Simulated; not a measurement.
# Squeezing and shearing antifluorite-type Li2S, displaced supercell (96 atoms), part 3 of 3

Aim: relax antifluorite-type Li2S, displaced supercell (96 atoms), then change its volume and shape to read moduli from the stress.

Kohn-Sham DFT, PBE, PAW (set soft_2), plane waves.

The cell: 32 S and 64 Li. The Brillouin zone is sampled at Γ only.

So far. Step 8 (Volume +6 %): The relaxation converged after 2 steps, 0 eV below its start, with a largest force component of 8.9e-4 eV/Å. Step 8 (Volume +6 %): Volume +6 %: the energy stands 0.620 eV above that of the reference, at a pressure of -2.12 GPa.

## Step 9: Volume -10 %

The relaxed cell is scaled to another volume.

Input and log are left out; they have the form of those shown for this kind of step.

The job ended after 9.3 s (4 threads of Intel Xeon 6975P-C (Granite Rapids), shared host; peak memory 1.4 GiB; 34 s of CPU time).

The relaxation converged after 2 steps, 0 eV below its start, with a largest force component of 0.0012 eV/Å.

Volume -10 %: the energy stands 2.24 eV above that of the reference, at a pressure of 5.26 GPa.

## Step 10: Stretched by 1 % along x

The relaxed cell is strained along x alone, which gives the stiffness along x and its coupling to y and z.

input.yaml

```yaml
crystal:
  lattice:
    - [11.53125, -4.0e-05, -4.0e-05]
    - [-4.0e-05, 11.41709, 1.0e-05]
    - [-4.0e-05, 1.0e-05, 11.41708]
  atoms:
    [... the 96 atom lines of step 4 ...]
kpoints:
  mp_grid: { grid: [1, 1, 1] }
hamiltonian:
  xc: pbe
scf:
  occupations: { method: fermi_dirac, width: 0.05 }
output:
  forces: true
  eigenvalues: true
  stress: true
relax:
  f_tol: 0.05
  max_steps: 70
```

On the command line:

```console
> dft run input.yaml --threads 4 --pin off --max-ram 8192MiB --backend cpu --events-out ev --progress --plain --runs-dir out
```

Numbers of over 12 decimals in the logs are rounded to 6 here.

Output:

```text
[...]
Crystal: 96 atoms, lattice volume = 1503.096 Å³
Basis set: ecut = 420 eV, 29351 PW (Γ), exchange–correlation on 160×160×160 points (8 copies of the dense FFT grid, shifted against one another)
Bands: 288, of which v1, the nominal top of the filled ones, is band 192 counted from 1 (191 counted from 0)
Symmetry: 1 space group operations
[...]
k-points: 1
[...]
SCF iter   1: F=—  HF=-42095.924224 eV  |F-HF|=—  |Δ(HF+E_count)|=         —  Δρ=2.96e-4  dr2=1.48e-3  ethr=1.77e-3  ⟨swp⟩=5.0  Hψ=1096  notcnv=0  defer=44
[...]
SCF iter   5: F=-42095.902339 eV  HF=-42095.902339 eV  |F-HF|=1.59e-7  |Δ(HF+E_count)|=   2.65e-6  Δρ=1.89e-6  dr2=3.46e-8  ethr=1.24e-10  ⟨swp⟩=2.0  Hψ=324  notcnv=0
SCF iter   6: F=-42095.902339 eV  HF=-42095.902339 eV  |F-HF|=2.18e-9  |Δ(HF+E_count)|=   1.74e-7  Δρ=2.47e-7  dr2=8.39e-10  ethr=9.01e-12  ⟨swp⟩=2.0  Hψ=844  notcnv=0
SCF 1 converged in 6 iterations: F = -42095.902339 eV  dr2 = 8.39e-10
[...]
relax step   1: F+E_penalty+E_count = -42095.90233913 eV  Δ(F+E_penalty+E_count) = +0.000e0 eV  max|allowed force component| = 9.250e-4 eV/Å  Δτ_max = 0.0000 Å  (6 SCF iters, dr2 threshold 6.25e-5 eV, accepted)
[...]
SCF iter   3: F=-42095.902339 eV  HF=-42095.902339 eV  |F-HF|=4.37e-9  |Δ(HF+E_count)|=   5.00e-9  Δρ=4.23e-7  dr2=8.10e-10  ethr=1.00e-12  ⟨swp⟩=1.0  Hψ=488  notcnv=0
SCF 2 converged in 3 iterations: F = -42095.902339 eV  dr2 = 8.10e-10
relax step   2: F+E_penalty+E_count = -42095.90233913 eV  Δ(F+E_penalty+E_count) = -5.821e-11 eV  max|allowed force component| = 9.256e-4 eV/Å  Δτ_max = 0.0000 Å  (3 SCF iters, accepted)
SCF converged after 3 iterations
Free energy (F): -42095.902339 eV
[...]
Internal energy: -42095.902339 eV  (E = F + TS)
E sigma→0 (E₀):  -42095.902339 eV
Fermi energy:    3.937254 eV
[...]
Σ components = -42095.902339   (vs F -42095.902339, Δ=0.00e0)
--- Forces (eV/Å), atoms counted from 1 ---
  atom   1  S      0.00016844     0.00007541    -0.00035176
  atom   2  Li     0.00032987    -0.00004307     0.00017646
  atom   3  Li    -0.00023642    -0.00050712     0.00015489
  atom   4  S     -0.00035684    -0.00003017    -0.00044231
[...]
atom  96  Li     0.00005962     0.00023855     0.00047330
  max |Σ_I F_I| component: 1.44e-5 eV/Å
--- Stress (GPa, compression-positive) ---
       -0.839180       0.000185       0.000196
        0.000185      -0.180421      -0.000082
        0.000196      -0.000082      -0.180365
  P = ⅓ Tr σ = -0.4000 GPa (-4.000 kbar)
--- Band table (eV) ---
[...]
--- Relaxed structure (2 steps of the walk, 2 accepted, 0 SCFs on fresh bases) ---
  F+E_penalty+E_count = -42095.90233913 eV   max|allowed force component| = 9.256e-4 eV/Å
  atoms:
    - { symbol: S, position: [0.999300, 0.00073, 0.999070] }
    - { symbol: Li, position: [0.124290, 0.125740, 0.124050] }
    - { symbol: Li, position: [0.37433, 0.37578, 0.374080] }
    - { symbol: S, position: [0.99931, 0.25073, 0.249060] }
[...]
- { symbol: Li, position: [0.62431, 0.62572, 0.87406] }
```

The job ended after 11 s (4 threads of Intel Xeon 6975P-C (Granite Rapids), shared host; peak memory 1.6 GiB; 42 s of CPU time).

The relaxation converged after 2 steps, 0 eV below its start, with a largest force component of 9.3e-4 eV/Å.

Stretched by 1 % along x: the energy stands 0.0392 eV above that of the reference, at a pressure of -0.400 GPa.

## Step 11: Compressed by 1 % along x

The relaxed cell is strained along x alone, which gives the stiffness along x and its coupling to y and z.

Changes to input.yaml since step 10:

```diff
@@ -2,3 +2,3 @@
   lattice:
-    - [11.53125, -4.0e-05, -4.0e-05]
+    - [11.30291, -4.0e-05, -4.0e-05]
     - [-4.0e-05, 11.41709, 1.0e-05]
```

Output:

```text
[...]
Crystal: 96 atoms, lattice volume = 1473.332 Å³
Basis set: ecut = 420 eV, 28731 PW (Γ), exchange–correlation on 160×160×160 points (8 copies of the dense FFT grid, shifted against one another)
Bands: 288, of which v1, the nominal top of the filled ones, is band 192 counted from 1 (191 counted from 0)
Symmetry: 1 space group operations
[...]
k-points: 1
[...]
SCF iter   1: F=—  HF=-42095.926186 eV  |F-HF|=—  |Δ(HF+E_count)|=         —  Δρ=2.68e-4  dr2=1.07e-3  ethr=1.77e-3  ⟨swp⟩=5.0  Hψ=1105  notcnv=0  defer=45
[...]
SCF iter   5: F=-42095.901970 eV  HF=-42095.901970 eV  |F-HF|=2.03e-7  |Δ(HF+E_count)|=   3.86e-6  Δρ=1.93e-6  dr2=7.43e-8  ethr=2.08e-10  ⟨swp⟩=2.0  Hψ=324  notcnv=0  defer=71
SCF iter   6: F=-42095.901970 eV  HF=-42095.901970 eV  |F-HF|=1.29e-8  |Δ(HF+E_count)|=   2.18e-7  Δρ=5.14e-7  dr2=5.64e-9  ethr=1.93e-11  ⟨swp⟩=17.0  Hψ=2102  notcnv=0
SCF 1 converged in 6 iterations: F = -42095.901970 eV  dr2 = 5.64e-9
[...]
relax step   1: F+E_penalty+E_count = -42095.90197016 eV  Δ(F+E_penalty+E_count) = +0.000e0 eV  max|allowed force component| = 9.200e-4 eV/Å  Δτ_max = 0.0000 Å  (6 SCF iters, dr2 threshold 6.25e-5 eV, accepted)
[...]
SCF iter   3: F=-42095.901970 eV  HF=-42095.901970 eV  |F-HF|=6.01e-9  |Δ(HF+E_count)|=   8.06e-9  Δρ=4.09e-7  dr2=1.64e-9  ethr=1.00e-12  ⟨swp⟩=1.0  Hψ=549  notcnv=0
SCF 2 converged in 3 iterations: F = -42095.901970 eV  dr2 = 1.64e-9
relax step   2: F+E_penalty+E_count = -42095.90197016 eV  Δ(F+E_penalty+E_count) = -2.226e-9 eV  max|allowed force component| = 9.213e-4 eV/Å  Δτ_max = 0.0000 Å  (3 SCF iters, accepted)
SCF converged after 3 iterations
Free energy (F): -42095.901970 eV
[...]
Internal energy: -42095.901970 eV  (E = F + TS)
E sigma→0 (E₀):  -42095.901970 eV
Fermi energy:    4.069884 eV
[...]
Σ components = -42095.901970   (vs F -42095.901970, Δ=0.00e0)
--- Forces (eV/Å), atoms counted from 1 ---
  atom   1  S      0.00016062     0.00007853    -0.00037826
  atom   2  Li     0.00034132    -0.00005239     0.00017000
  atom   3  Li    -0.00025138    -0.00053018     0.00016562
  atom   4  S     -0.00036480    -0.00003964    -0.00048157
[...]
atom  96  Li     0.00006364     0.00022541     0.00045704
  max |Σ_I F_I| component: 8.55e-6 eV/Å
--- Stress (GPa, compression-positive) ---
        0.859411       0.000199       0.000207
        0.000199       0.191962      -0.000092
        0.000207      -0.000092       0.192022
  P = ⅓ Tr σ = 0.4145 GPa (4.145 kbar)
--- Band table (eV) ---
[...]
--- Relaxed structure (2 steps of the walk, 2 accepted, 0 SCFs on fresh bases) ---
  F+E_penalty+E_count = -42095.90197016 eV   max|allowed force component| = 9.213e-4 eV/Å
  atoms:
    - { symbol: S, position: [0.999300, 0.00073, 0.999070] }
    - { symbol: Li, position: [0.12429, 0.125740, 0.124050] }
    - { symbol: Li, position: [0.374330, 0.375780, 0.374080] }
    - { symbol: S, position: [0.999310, 0.250730, 0.249060] }
[...]
- { symbol: Li, position: [0.62431, 0.62572, 0.874060] }
```

The job ended after 11 s (4 threads; peak memory 1.6 GiB).

The relaxation converged after 2 steps, 0 eV below its start, with a largest force component of 9.2e-4 eV/Å.

Compressed by 1 % along x: the energy stands 0.0396 eV above that of the reference, at a pressure of 0.414 GPa.

## Step 12: Sheared by 2 % in xy

A shear of the relaxed cell gives the modulus that volume changes can't reach.

input.yaml, the sections that differ from step 11:

```yaml
crystal:
  lattice:
    - [11.41708, 0.11413, -4.0e-05]
    - [0.11413, 11.41709, 1.0e-05]
    - [-4.0e-05, 1.0e-05, 11.41708]
  atoms:
    [... the 96 atom lines of step 4 ...]
# kpoints, hamiltonian, scf, output, relax: as in step 11
```

Output:

```text
[...]
Crystal: 96 atoms, lattice volume = 1488.066 Å³
Basis set: ecut = 420 eV, 29019 PW (Γ), exchange–correlation on 160×160×160 points (8 copies of the dense FFT grid, shifted against one another)
Bands: 288, of which v1, the nominal top of the filled ones, is band 192 counted from 1 (191 counted from 0)
Symmetry: 1 space group operations
[...]
k-points: 1
[...]
SCF iter   1: F=—  HF=-42095.894397 eV  |F-HF|=—  |Δ(HF+E_count)|=         —  Δρ=2.89e-4  dr2=1.35e-3  ethr=1.77e-3  ⟨swp⟩=5.0  Hψ=1105  notcnv=0  defer=45
[...]
SCF iter   5: F=-42095.875511 eV  HF=-42095.875511 eV  |F-HF|=1.34e-7  |Δ(HF+E_count)|=   2.67e-6  Δρ=1.67e-6  dr2=3.81e-8  ethr=1.28e-10  ⟨swp⟩=2.0  Hψ=324  notcnv=0
SCF iter   6: F=-42095.875511 eV  HF=-42095.875511 eV  |F-HF|=5.40e-9  |Δ(HF+E_count)|=   1.46e-7  Δρ=3.28e-7  dr2=2.42e-9  ethr=9.91e-12  ⟨swp⟩=2.0  Hψ=844  notcnv=0
SCF 1 converged in 6 iterations: F = -42095.875511 eV  dr2 = 2.42e-9
[...]
relax step   1: F+E_penalty+E_count = -42095.87551100 eV  Δ(F+E_penalty+E_count) = +0.000e0 eV  max|allowed force component| = 2.092e-2 eV/Å  Δτ_max = 0.0000 Å  (6 SCF iters, dr2 threshold 6.25e-5 eV, accepted)
[...]
SCF iter   3: F=-42095.875511 eV  HF=-42095.875511 eV  |F-HF|=5.12e-9  |Δ(HF+E_count)|=   5.68e-9  Δρ=4.21e-7  dr2=1.11e-9  ethr=1.00e-12  ⟨swp⟩=1.0  Hψ=488  notcnv=0
SCF 2 converged in 3 iterations: F = -42095.875511 eV  dr2 = 1.11e-9
relax step   2: F+E_penalty+E_count = -42095.87551100 eV  Δ(F+E_penalty+E_count) = -9.677e-10 eV  max|allowed force component| = 2.092e-2 eV/Å  Δτ_max = 0.0000 Å  (3 SCF iters, accepted)
SCF converged after 3 iterations
Free energy (F): -42095.875511 eV
[...]
Internal energy: -42095.875511 eV  (E = F + TS)
E sigma→0 (E₀):  -42095.875511 eV
Fermi energy:    4.006323 eV
[...]
Σ components = -42095.875511   (vs F -42095.875511, Δ=0.00e0)
--- Forces (eV/Å), atoms counted from 1 ---
  atom   1  S      0.00016317     0.00008300    -0.00033660
  atom   2  Li     0.00034217    -0.00007470    -0.01981792
  atom   3  Li    -0.00022281    -0.00050367     0.02014553
  atom   4  S     -0.00035150    -0.00001227    -0.00049503
[...]
atom  96  Li     0.00007280     0.00020574     0.02043912
  max |Σ_I F_I| component: 1.59e-5 eV/Å
--- Stress (GPa, compression-positive) ---
        0.021109      -0.711690       0.000209
       -0.711690       0.021050      -0.000086
        0.000209      -0.000086       0.014698
  P = ⅓ Tr σ = 0.0190 GPa (0.190 kbar)
--- Band table (eV) ---
[...]
--- Relaxed structure (2 steps of the walk, 2 accepted, 0 SCFs on fresh bases) ---
  F+E_penalty+E_count = -42095.87551100 eV   max|allowed force component| = 2.092e-2 eV/Å
  atoms:
    - { symbol: S, position: [0.9993, 0.00073, 0.99907] }
    - { symbol: Li, position: [0.124290, 0.125740, 0.124050] }
    - { symbol: Li, position: [0.374330, 0.375780, 0.374080] }
    - { symbol: S, position: [0.999310, 0.25073, 0.249060] }
[...]
- { symbol: Li, position: [0.62431, 0.62572, 0.87406] }
```

Wall time 11 s (4 threads); peak memory 1.6 GiB; 41 s of CPU time.

The relaxation converged after 2 steps, 0 eV below its start, with a largest force component of 0.021 eV/Å.

Sheared by 2 % in xy: the energy stands 0.0661 eV above that of the reference, at a pressure of 0.0190 GPa.

## Step 13: Pressure against volume

Atoms are relaxed at each volume, in the scaled cell.

```tsv
volume change (%)	volume (Å³/atom)	energy change (meV/atom)	pressure (GPa)	largest move on relaxing (Å)	bonds	gap (eV)
-10	13.952	23.34	5.26	0.00	256	3.31
-6	14.572	7.83	2.84	0.00	256	3.35
-3	15.037	1.86	1.31	0.00	256	3.37
+0	15.502	0.00	0.00	-	256	3.39
+3	15.967	1.69	-1.14	0.00	256	3.41
+6	16.432	6.46	-2.12	0.00	256	3.42
```

## Step 14: Uniaxial strain and shear

Stress (GPa, compression positive) less that of the relaxed cell, atoms relaxed:

```tsv
strain	xx	yy	zz	xy	energy change (meV/atom)
stretched by 1 % along x	-0.837	-0.178	-0.178	0.000	0.41
compressed by 1 % along x	0.861	0.194	0.194	0.000	0.41
sheared by 2 % in xy	0.023	0.023	0.017	-0.712	0.69
```

## Step 15: What came out

The bulk modulus, from the slope of pressure against ln V over the three points nearest the relaxed volume, is 40.9 GPa; a quadratic over all points gives a pressure derivative of about 4.1. The gap goes from 3.31 eV at the smallest volume to 3.42 eV at the largest, +0.7 eV per unit of ln V by a straight line, on the run's k-points. In the Cartesian axes of the cell, finite differences give C11 = 84.9, C12 = 18.6, C13 = 18.6 and C66 = 35.6 GPa (the shear of 2 % is the engineering strain, εxy = 0.01). The mean of C11, C12 and C13, which equals the bulk modulus in a cubic or isotropic solid, is 40.7 GPa: it agrees with the bulk modulus within 10 %.

Caveats: Strains are finite and relaxations stop at the force tolerance of the input, which can leave moduli too stiff; they are those of a static cell at zero temperature. Volumes are changed with the cell's shape held, so in an anisotropic solid the modulus lies over the one under free hydrostatic load. The program notes that the SCF threshold of the relaxations is loose for the stress.

The DFT runs together took 2.1 min of wall time.

[Logs are printed without paths, hosts, clocks, repeated set-up lines and the standing remarks that a program may print on its own settings, such as how far it seeks lower states.]

[Hosts, paths, dates, database ids (printed as entryN), source tags and the programs' standing remarks are cut or masked in the printed files.]
